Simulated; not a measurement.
# Honeycomb SnS bilayer (AA') in a perpendicular field

What dipole does a perpendicular field induce in the honeycomb SnS bilayer (AA'), and does the gap follow? A positive field points along +c.

Program: an electronic-structure code. Level of theory: plane-wave DFT, PBEsol-D3(BJ), built-in PAW, in the first sound run; inputs show where later runs differ. Results are calculated unless marked as measured.

## Step 1: The starting structure

The cell holds 4 atoms: 2 S and 2 Sn. Its edges and angles: a = 3.750 Å, b = 3.750 Å, c = 23.920 Å, α = 90.0°, β = 90.0°, γ = 120.0°. Regions: layer 1: honeycomb SnS, 2 atoms (1 S and 1 Sn); layer 2: honeycomb SnS, 2 atoms (1 S and 1 Sn). Vacuum lies along c.

Coordinates:

```cif
data_structure
_symmetry_space_group_name_H-M 'P 1'
_symmetry_Int_Tables_number 1
_cell_length_a 3.7500
_cell_length_b 3.7500
_cell_length_c 23.9200
_cell_angle_alpha 90.000
_cell_angle_beta 90.000
_cell_angle_gamma 120.000
_cell_volume 291.31
loop_
_atom_site_label
_atom_site_type_symbol
_atom_site_fract_x
_atom_site_fract_y
_atom_site_fract_z
_atom_site_occupancy
S1 S 0.66667 0.33333 0.37625 1
Sn2 Sn 0.33333 0.66667 0.43729 1
S3 S 0.33333 0.66667 0.56271 1
Sn4 Sn 0.66667 0.33333 0.62375 1
```

## Step 2: Relaxing the slab

The starting cell is a guess, so the in-plane lattice and the atoms are relaxed first, with the slab cut off from its images along the normal. The program lengthens the vector along the normal by itself, so c and the volume that it reports differ from the typed ones.

The input, input.yaml:

```yaml
crystal:
  lattice:
    - [3.75, 0.0, 0.0]
    - [-1.875, 3.2475952642, 0.0]
    - [0.0, 0.0, 23.92]
  atoms:
    - { symbol: S, position: [0.6666666667, 0.3333333333, 0.3762541806] }
    - { symbol: Sn, position: [0.3333333333, 0.6666666667, 0.4372909699] }
    - { symbol: S, position: [0.3333333333, 0.6666666667, 0.5627090301] }
    - { symbol: Sn, position: [0.6666666667, 0.3333333333, 0.6237458194] }
  periodic: [true, true, false]
kpoints:
  mp_grid: { grid: [12, 12, 1] }
hamiltonian:
  xc: pbesol
  dispersion: d3bj
scf:
  occupations: { method: fermi_dirac, width: 0.05 }
  convergence: { dr2_threshold: 1.0e-09 }
relax:
  f_tol: 0.004
  max_steps: 90
  cell: {}
output:
  write_potential: true
  write_density: true
  volumetric_format: npy
```

Started as:

```bash
> dft run input.yaml --threads 4 --pin off --max-ram 6144MiB --backend cpu --events-out ev --progress --plain --runs-dir out
```

Numbers of over 12 decimals in the logs are rounded to 6 here.

What it wrote:

```text
Warning: crystal.periodic: the lattice vector that does not repeat stood 0.000° off the slab's normal, 23.920 Å along it as the deck builds it. The run solves the slab on a vector along the normal, 35.640 Å long, with every atom where it was (on the deck's vector they left 18.00 Å outside them, and the widest stretch free of ions among them is 3.00 Å). A fractional position that the run reports is one of the run's ce [...]
Warning: relax.cell: scf.convergence.dr2_threshold = 1e-9 eV is looser than the 1.57824297364e-10 eV advised for a relaxation that steers and ends on the stress (1e-10 eV for each atom of the cell: 4, times the square of relax.cell.stress_2d_tol = 0.05 N/m over 15.9 Å (the atoms' height at the walk's start and 5 Å past either face), 3.141e-2 GPa, over a crystal's default 0.05). What an SCF threshold leaves in a stress goes as its square root, and in the free energy as the threshold itself, and one threshold admits the most on a small cell: [figures from the program's tests cut] Set scf.convergence.dr2_threshold to 1.57824297364e-10 eV or tighter. [rest of the remark cut]
crystal.periodic: the lattice vector that does not repeat stood 0.000° off the slab's normal, 23.920 Å along it as the deck builds it. The run solves the slab on a vector along the normal, 35.640 Å long, with every atom where it was (on the deck's vector they left 18.00 Å outside them, and the widest stretch free of ions among them is 3.00 Å). A fractional position that the run reports is one of the run's cell, which [...]
Engine: dft, aarch64-unknown-linux-gnu
Pseudopotentials: kind: paw
Pseudopotential: S, paw, valence charge 6, recommended cutoff 420 eV (normal), S.paw
Pseudopotential: Sn, paw, valence charge 14, recommended cutoff 420 eV (normal), Sn.paw
Functional definition: PBEsol
  exchange = pbesol_x
  correlation = pbesol_c
Crystal: 4 atoms, lattice volume = 434.041 Å³
Basis set: ecut = 420 eV, 8519 PW (Γ), exchange–correlation on 54×54×480 points (8 copies of the dense FFT grid, shifted against one another)
Bands: 24, of which v1, the nominal top of the filled ones, is band 20 counted from 1 (19 counted from 0)
Symmetry: 6 space group operations
Space group: P3m1 (ITA 156), of the structure as read, at distance tolerance 7.6e-5 Å
k-points: 19 of 144 (time reversal used)
Non-local potential: S, projectors of the file, l = 0: 2, l = 1: 2, l = 2: 2
Non-local potential: Sn, projectors of the file, l = 0: 2, l = 1: 2, l = 2: 2, l = 3: 2
PAW form: soft (Blöchl's): semilocal exchange-correlation on the pseudo side does not see the compensation charge
PAW frozen core: S, regenerated for the run's functional, and the local potential with it (the file was generated under x = pbe(κ = 0.804, μ = 0.219515), c = pbe(β = 0.066725))
PAW frozen core: Sn, regenerated for the run's functional, and the local potential with it (the file was generated under x = pbe(κ = 0.804, μ = 0.219515), c = pbe(β = 0.066725))
PAW one-centre angular grid: S, 110 points (default); XC on 64 Gauss nodes
PAW one-centre angular grid: Sn, 590 points (default); XC on 64 Gauss nodes
Initial density: superposition of atomic densities (neutral atoms: chi_scale 0, normalization atom), corrected by the library's trained network
Initial wavefunctions: pseudopotential atomic-orbital guess
Functional: x = pbesol(κ = 0.804, μ = 0.123457), c = pbesol(β = 0.046)
SCF iter   1: F=—  HF=-13671.113672 eV  |F-HF|=—  |Δ(HF+E_count)|=         —  Δρ=3.69e-3  dr2=3.63e-1  ethr=1.77e-3  ⟨swp⟩=13.4  Hψ=3398  notcnv=0
preconditioner: auto → Resta (q_TF=auto, 1.834 Å⁻¹)  ε∞=2.0  [insulator: Δε(μ)=0.479 eV  Ē_g=7.876 eV  σ=0.050 eV  W_gap=0.97  n_scr=20 (ndim 8)  ℏωp=8.0 eV  f_vac=0.720  D(μ)=0.03/eV (n_scr^D=0)  ε∞_Penn≈2.0  vacuum switching on, ρ_ref=4.5e-3 e/Å³]
SCF iter   2: F=—  HF=-13671.178257 eV  |F-HF|=—  |Δ(HF+E_count)|=   6.46e-2  Δρ=3.87e-3  dr2=1.20e0  ethr=9.08e-4  ⟨swp⟩=4.1  Hψ=905  notcnv=0  recentre
SCF iter   3: F=—  HF=-13671.073613 eV  |F-HF|=—  |Δ(HF+E_count)|=   1.05e-1  Δρ=1.42e-3  dr2=3.02e-2  ethr=9.08e-4  ⟨swp⟩=3.5  Hψ=1216  notcnv=0
SCF iter   4: F=—  HF=-13671.068333 eV  |F-HF|=—  |Δ(HF+E_count)|=   5.28e-3  Δρ=4.36e-4  dr2=4.10e-3  ethr=7.54e-5  ⟨swp⟩=3.3  Hψ=933  notcnv=0
SCF iter   5: F=—  HF=-13671.068150 eV  |F-HF|=—  |Δ(HF+E_count)|=   1.83e-4  Δρ=2.44e-4  dr2=6.36e-4  ethr=1.02e-5  ⟨swp⟩=2.8  Hψ=676  notcnv=0
SCF iter   6: F=—  HF=-13671.068284 eV  |F-HF|=—  |Δ(HF+E_count)|=   1.34e-4  Δρ=1.09e-4  dr2=2.12e-4  ethr=1.59e-6  ⟨swp⟩=3.1  Hψ=778  notcnv=0
SCF iter   7: F=—  HF=-13671.068327 eV  |F-HF|=—  |Δ(HF+E_count)|=   4.28e-5  Δρ=3.34e-5  dr2=7.77e-6  ethr=5.30e-7  ⟨swp⟩=2.4  Hψ=673  notcnv=0
SCF iter   8: F=—  HF=-13671.068273 eV  |F-HF|=—  |Δ(HF+E_count)|=   5.35e-5  Δρ=1.52e-5  dr2=1.15e-5  ethr=1.94e-8  ⟨swp⟩=3.5  Hψ=943  notcnv=0
SCF iter   9: F=—  HF=-13671.068278 eV  |F-HF|=—  |Δ(HF+E_count)|=   4.46e-6  Δρ=4.65e-6  dr2=1.24e-6  ethr=1.94e-8  ⟨swp⟩=1.6  Hψ=501  notcnv=0
SCF iter  10: F=—  HF=-13671.068303 eV  |F-HF|=—  |Δ(HF+E_count)|=   2.53e-5  Δρ=1.42e-6  dr2=1.12e-8  ethr=3.09e-9  ⟨swp⟩=2.5  Hψ=765  notcnv=0
SCF iter  11: F=—  HF=-13671.068303 eV  |F-HF|=—  |Δ(HF+E_count)|=   5.94e-9  Δρ=5.28e-7  dr2=3.40e-9  ethr=2.80e-11  ⟨swp⟩=3.3  Hψ=1109  notcnv=0
SCF iter  12: F=-13671.068303 eV  HF=-13671.068303 eV  |F-HF|=1.11e-10  |Δ(HF+E_count)|=  6.80e-10  Δρ=1.42e-7  dr2=3.73e-10  ethr=2.50e-12  ⟨swp⟩=9.3  Hψ=3809  notcnv=0
SCF 1 converged in 12 iterations: F = -13671.068303 eV  dr2 = 3.73e-10
  greatest PAW one-centre occupation: 0.992 electrons in one spin orbital (limit 2), on the Sn atom at site 3 (counted from 0), in its partial waves of l = 2
relax step   1: F+E_penalty+E_count = -13671.06830289 eV  Δ(F+E_penalty+E_count) = +0.000e0 eV  max|allowed force component| = 8.399e-1 eV/Å  Δτ_max = 0.0000 Å  P = -1.940 N/m  Ω = 434.041 Å³  fix = [c, alpha, beta]  reactions: c -0.000 N/m  (12 SCF iters, accepted)
Crystal: 4 atoms, lattice volume = 428.778 Å³
Basis set: ecut = 420 eV, 8423 PW (Γ), exchange–correlation on 54×54×480 points (8 copies of the dense FFT grid, shifted against one another)
Initial density: handed on by an earlier stage of this run
Initial wavefunctions: those handed on with the density
iter 1 solved again at ethr=2.33e-4 eV; its pass at ethr=3.10e-3 eV (dr2=9.31e-2 eV) is discarded
SCF iter   1: F=—  HF=-13671.217128 eV  |F-HF|=—  |Δ(HF+E_count)|=         —  Δρ=4.31e-3  dr2=9.01e-2  ethr=2.33e-4  ⟨swp⟩=2.6  Hψ=4036  notcnv=0
[...]
relax step   3: F+E_penalty+E_count = -13671.26087179 eV  Δ(F+E_penalty+E_count) = -6.394e-2 eV  max|allowed force component| = 1.215e-1 eV/Å  Δτ_max = 0.1481 Å  P = -1.369 N/m  Ω = 421.059 Å³  energy of the carried Pulay correction = +6.197e-4 eV  fix = [c, alpha, beta]  reactions: c -0.000 N/m  (11 SCF iters, accepted)
[...]
relax step   4: F+E_penalty+E_count = -13671.27992554 eV  Δ(F+E_penalty+E_count) = -1.905e-2 eV  max|allowed force component| = 9.108e-2 eV/Å  Δτ_max = 0.0904 Å  P = -0.764 N/m  Ω = 411.918 Å³  energy of the carried Pulay correction = +1.067e-3 eV  fix = [c, alpha, beta]  reactions: c -0.000 N/m  (10 SCF iters, accepted)
[...]
relax step   5: F+E_penalty+E_count = -13671.28316680 eV  Δ(F+E_penalty+E_count) = -3.241e-3 eV  max|allowed force component| = 5.870e-2 eV/Å  Δτ_max = 0.0255 Å  P = -0.249 N/m  Ω = 407.385 Å³  energy of the carried Pulay correction = +1.293e-3 eV  fix = [c, alpha, beta]  reactions: c -0.000 N/m  (9 SCF iters, accepted)
[...]
relax step   6: F+E_penalty+E_count = -13671.28412509 eV  Δ(F+E_penalty+E_count) = -9.583e-4 eV  max|allowed force component| = 7.825e-3 eV/Å  Δτ_max = 0.0192 Å  P = -0.031 N/m  Ω = 406.036 Å³  energy of the carried Pulay correction = +1.361e-3 eV  fix = [c, alpha, beta]  reactions: c -0.000 N/m  (9 SCF iters, accepted)
[...]
relax step   7: F+E_penalty+E_count = -13671.28421239 eV  Δ(F+E_penalty+E_count) = -8.730e-5 eV  max|allowed force component| = 2.349e-3 eV/Å  Δτ_max = 0.0089 Å  P = -0.009 N/m  Ω = 405.772 Å³  energy of the carried Pulay correction = +1.374e-3 eV  fix = [c, alpha, beta]  reactions: c -0.000 N/m  (8 SCF iters, accepted)
Basis set: ecut = 420 eV, 7859 PW (Γ), exchange–correlation on 50×50×480 points (8 copies of the dense FFT grid, shifted against one another)
Initial wavefunctions: pseudopotential atomic-orbital guess (no wavefunctions were taken with the density)
iter 1 solved again at ethr=1.28e-6 eV; its pass at ethr=3.10e-3 eV (dr2=5.13e-4 eV) is discarded
SCF iter   1: F=—  HF=-13671.282915 eV  |F-HF|=—  |Δ(HF+E_count)|=         —  Δρ=2.96e-5  dr2=4.82e-7  ethr=1.28e-6  ⟨swp⟩=4.4  Hψ=5108  notcnv=0
eigensolver tolerance schedule: the retry pair's looser diagonalisation over-reported the residual by 1063.24 of it (diagonalisation noise at 0.79 of the residual, at the tolerance the schedule requests for it); recorded, not acted on — ethr = c·dr2/N_el stays at c = 1.0e-1
preconditioner: auto → Resta (q_TF=auto, 1.854 Å⁻¹)  ε∞=1.5  [insulator: Δε(μ)=1.262 eV  Ē_g=16.036 eV  σ=0.050 eV  W_gap=1.00  n_scr=20 (ndim 8)  ℏωp=11.7 eV  f_vac=0.699  D(μ)=0.00/eV (n_scr^D=0)  ε∞_Penn≈1.5  vacuum switching on, ρ_ref=1.9e-2 e/Å³]
SCF iter   2: F=—  HF=-13671.282958 eV  |F-HF|=—  |Δ(HF+E_count)|=   4.24e-5  Δρ=1.46e-5  dr2=1.48e-7  ethr=1.21e-9  ⟨swp⟩=4.6  Hψ=1422  notcnv=0
SCF iter   3: F=—  HF=-13671.282958 eV  |F-HF|=—  |Δ(HF+E_count)|=   3.99e-7  Δρ=5.44e-6  dr2=7.31e-7  ethr=3.69e-10  ⟨swp⟩=2.7  Hψ=882  notcnv=0  recentre
SCF iter   4: F=—  HF=-13671.282958 eV  |F-HF|=—  |Δ(HF+E_count)|=   7.68e-8  Δρ=2.08e-6  dr2=4.55e-8  ethr=3.69e-10  ⟨swp⟩=3.6  Hψ=958  notcnv=0
SCF iter   5: F=—  HF=-13671.282958 eV  |F-HF|=—  |Δ(HF+E_count)|=  2.56e-10  Δρ=8.41e-7  dr2=3.73e-9  ethr=1.14e-10  ⟨swp⟩=2.8  Hψ=624  notcnv=0
SCF iter   6: F=—  HF=-13671.282958 eV  |F-HF|=—  |Δ(HF+E_count)|=  7.88e-10  Δρ=4.25e-7  dr2=4.70e-9  ethr=9.32e-12  ⟨swp⟩=3.3  Hψ=960  notcnv=0
SCF iter   7: F=-13671.282958 eV  HF=-13671.282958 eV  |F-HF|=1.86e-10  |Δ(HF+E_count)|=  1.82e-10  Δρ=8.56e-8  dr2=3.40e-11  ethr=2.50e-12  ⟨swp⟩=13.2  Hψ=4037  notcnv=0
SCF 8 converged in 7 iterations: F = -13671.282958 eV  dr2 = 3.40e-11
relax step   8: F+E_penalty+E_count = -13671.28295783 eV  Δ(F+E_penalty+E_count) = +1.255e-3 eV  max|allowed force component| = 1.607e-3 eV/Å  Δτ_max = 0.0000 Å  P = -0.013 N/m  Ω = 405.772 Å³  fix = [c, alpha, beta]  reactions: c -0.000 N/m  stress off target by 1.35e-2 N/m on what of the cell is left free  SCF on the basis re-selected at this cell (its energy is not comparable with the rows above)  (7 SCF iters)
basis re-selected at this cell: Δ(F+E_penalty+E_count) = +1.255e-3 eV, ΔP = -0.004 N/m vs the last step (what re-selecting the basis moved, of the pressure what is left beyond the Pulay correction that the steps carried, after the strain that the cell walked since its last selection, with what the two solves' SCF thresholds leave and, on support functions, any second-order correction that the steps lacked; it is no measure of the basis error at this ecutwfc). The dense FFT grid was sized anew with the basis: this SCF ran on 25×25×240 points, the steps before it on 27×27×240, so part of this shift can come from that change (see relax.cell in the input reference). [rest of the remark cut]
WARN: The output density's exchange-correlation potential varies sharply where the density is thin. Do not read a vacuum level from v_tot or v_xc, or from such a field of the output density. On a cell that repeats whose density bears no net charge and no dipole along the vacuum's axis use v_es (v_loc + v_h of the components); under efield.dipole_correction with no amplitude use v_es + v_field, which holds any externa [...]
SCF converged after 7 iterations
Free energy (F): -13671.282958 eV
Harris-Foulkes:  -13671.282958 eV  (|F-HF|=1.86e-10)
Internal energy: -13671.282957 eV  (E = F + TS)
E sigma→0 (E₀):  -13671.282957 eV
Entropy (-TS):   -0.000001 eV (-0.000 meV/atom)
Fermi energy:    -4.952188 eV
--- Per-component energies (eV) ---
  E_band       = -738.583349
  E_kinetic    = 585.411986
  E_local      = -76529.474421  (includes V_loc(G=0)·N_el)
  E_nonlocal   = -3.162555
  E_hartree    = 38145.697512
  E_xc         = -950.177640
  E_vxc        = -367.377876  (∫ρ·V_xc dr)
  E_paw        = -9296.130085  (= ΣΔE_a)
  E_vpaw       = -715.375185  (= ΣTr[D̂ρ^β])
  E_aug_tail   = 0.000002  (compensation charges beyond the density's cutoff)
  E_ewald      = 34376.629492
  E_disp       = -0.770826  (pairwise vdW)
  E_core_change = 0.693578  (= ΣΔE_core)
  E_smearing   = -0.000001  (= −TS)
  E_closure    = 0.000000  (closes the sum)
  Σ components = -13671.282958   (vs F -13671.282958, Δ=0.00e0)
--- Forces (eV/Å), atoms counted from 1 ---
  atom   1  S     -0.00000000     0.00000000     0.00160646
  atom   2  Sn     0.00000000    -0.00000000    -0.00136767
  atom   3  S      0.00000000    -0.00000000    -0.00001760
  atom   4  Sn     0.00000000     0.00000000    -0.00022319
  max |Σ_I F_I| component: 2.00e-6 eV/Å
--- 2D stress c σ (N/m, compression-positive) ---
       -0.013476       0.000000      -0.000000
        0.000000      -0.013476      -0.000000
       -0.000000      -0.000000      -0.000000
  P = ½ c Tr σ = -0.0135 N/m
--- Band table (eV; the first three rows and the last of 19) ---
  k-point 0: bands = [... 16 lower, -6.8553, -6.0737, -6.0737, -5.9209, -3.4594, -2.3892, -1.1259, -0.6611]
  k-point 1: bands = [... 16 lower, -6.9528, -6.5695, -6.1717, -5.8287, -3.1072, -2.0642, -1.1171, -0.9566]
  k-point 2: bands = [... 16 lower, -7.2001, -7.0655, -6.4204, -5.7172, -2.8078, -1.9800, -1.6742, -0.7783]
  k-point 18: bands = [... 16 lower, -8.7948, -7.8972, -6.9256, -6.0826, -4.3584, -3.4527, -2.4378, -1.7862]
  the weakly bound empty levels are not read free of the cell's end (no_gap_told)
--- Relaxed structure (7 steps of the walk, 7 accepted, 1 SCFs on fresh bases) ---
  F+E_penalty+E_count = -13671.28295783 eV   max|allowed force component| = 1.607e-3 eV/Å   (the final SCF, on the basis selected at the relaxed cell)
  cell:  # Å, volume = 405.7719 Å³
    - [3.625825, 0, 0]
    - [-1.812912, 3.140056, 0]
    - [0, 0, 35.640000000192]
  atoms:
    - { symbol: S, position: [0.666667, 0.333333, 0.242762] }
    - { symbol: Sn, position: [0.333333, 0.666667, 0.284485] }
    - { symbol: S, position: [0.333333, 0.666667, 0.386596] }
    - { symbol: Sn, position: [0.666667, 0.333333, 0.428469] }
```

Elapsed: 42 s, on 4 threads of Arm Neoverse V2, shared host; peak memory 0.71 GiB; 2.7 min of CPU time.

The steps of the relaxation:

```tsv
step	energy less that of the first step (eV)	largest force component (eV/Å)	volume (Å³)
1	0.0000	0.8399	434.04
2	-0.1286	0.6668	428.78
3	-0.1926	0.1215	421.06
4	-0.2116	0.0911	411.92
5	-0.2149	0.0587	407.38
6	-0.2158	0.0078	406.04
7	-0.2159	0.0023	405.77
8*	-0.2147	0.0016	405.77
```

Relaxation steps marked * repeat the geometry before them on a plane-wave basis chosen anew for their cell, so energy and pressure can jump there.

Forces are held to the 6 operations that the run works with; a distortion that breaks them can't arise in this run.

```tsv
cell as run	before	after	change
a (Å)	3.750	3.626	-3.3 %
b (Å)	3.750	3.626	-3.3 %
```

The atoms that moved most (Å, along periodic axes as changes of fractional coordinates times the final cell, across vacuum about the mean position):

```tsv
atom	dx	dy	dz	length
Sn4	0.000	0.000	0.351	0.351
S1	0.000	0.000	-0.348	0.348
Sn2	0.000	0.000	-0.321	0.321
S3	0.000	0.000	0.318	0.318
```

Final coordinates:

```cif
data_structure
_symmetry_space_group_name_H-M 'P 1'
_symmetry_Int_Tables_number 1
_cell_length_a 3.6258
_cell_length_b 3.6258
_cell_length_c 35.6400
_cell_angle_alpha 90.000
_cell_angle_beta 90.000
_cell_angle_gamma 120.000
_cell_volume 405.77
loop_
_atom_site_label
_atom_site_type_symbol
_atom_site_fract_x
_atom_site_fract_y
_atom_site_fract_z
_atom_site_occupancy
S1 S 0.66667 0.33333 0.24276 1
Sn2 Sn 0.33333 0.66667 0.28449 1
S3 S 0.33333 0.66667 0.38660 1
Sn4 Sn 0.66667 0.33333 0.42847 1
```

The lattice constant a goes from 3.750 to 3.626 Å.

(Continued in part 2 of 4.)

[Logs are printed without paths, hosts, clocks, repeated set-up lines and the standing remarks that a program may print on its own settings, such as how far it seeks lower states.]

[Hosts, paths, dates, database ids (printed as entryN), source tags and the programs' standing remarks are cut or masked in the printed files.]

[Maps of the electrostatic potential energy from the program leave out the sawtooth potential of an applied field or a dipole correction, so their vacuum need not be flat; planar profiles and work functions include it.]
